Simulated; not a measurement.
Records of electronic-structure calculations.

```json
{"subject": "1T-BiTeBr bilayer (AB) in a perpendicular field", "lattice_ang": [[4.2731, 0.0, 0.0], [-2.1365, 3.7006, -0.0], [0.0, 0.0, 28.2767]], "atoms": [["Br", 0.6667, 0.3333, 0.3183], ["Bi", 0.0, 0.0, 0.3832], ["Te", 0.3333, 0.6667, 0.4457], ["Br", 0.0, 0.0, 0.5544], ["Bi", 0.3333, 0.6667, 0.6192], ["Te", 0.6667, 0.3333, 0.6817]], "method": "plane-wave DFT, PBE-D3(BJ), built-in PAW (and 4 further levels or steps)", "program": "unnamed code", "settings_of_one_run": "cutoff 420 eV, 12×12×1 k-mesh, smearing width 0.02585 eV, 2 layers, stack 1T-BiTeBr bilayer (AB), PAW set soft 2", "cost": "12 runs, 15 min in all on 4 threads of Arm Neoverse V1, shared host (the runs of this entry)", "notes": "The program’s warnings: xc potential rough in thin density. Semilocal functionals give gaps that are too small, and excitons are not included. The field series itself is without spin-orbit coupling.", "results": {"gap_without_field": "1.04 eV", "ionisation_energy_upper_face": "4.96 eV", "electron_affinity_upper_face": "3.92 eV", "step_between_the_vacuum_levels": "-1.52 eV", "equivalent_conductor_thickness_atoms_held": "11.3 Å", "equivalent_conductor_thickness_atoms_relaxed": "11.6 Å", "largest_split_over_2k_that_stays_linear_in_k_at_0_v_a": "1.34 eV Å", "largest_split_over_2k_that_stays_linear_in_k_at_minus_0p2_v_a": "1.52 eV Å"}}
```

[Logs are printed without paths, hosts, clocks, repeated set-up lines and the standing remarks that a program may print on its own settings, such as how far it seeks lower states.]

[Hosts, paths, dates, database ids (printed as entryN), source tags and the programs' standing remarks are cut or masked in the printed files.]

[Maps of the electrostatic potential energy from the program leave out the sawtooth potential of an applied field or a dipole correction, so their vacuum need not be flat; planar profiles and work functions include it.]
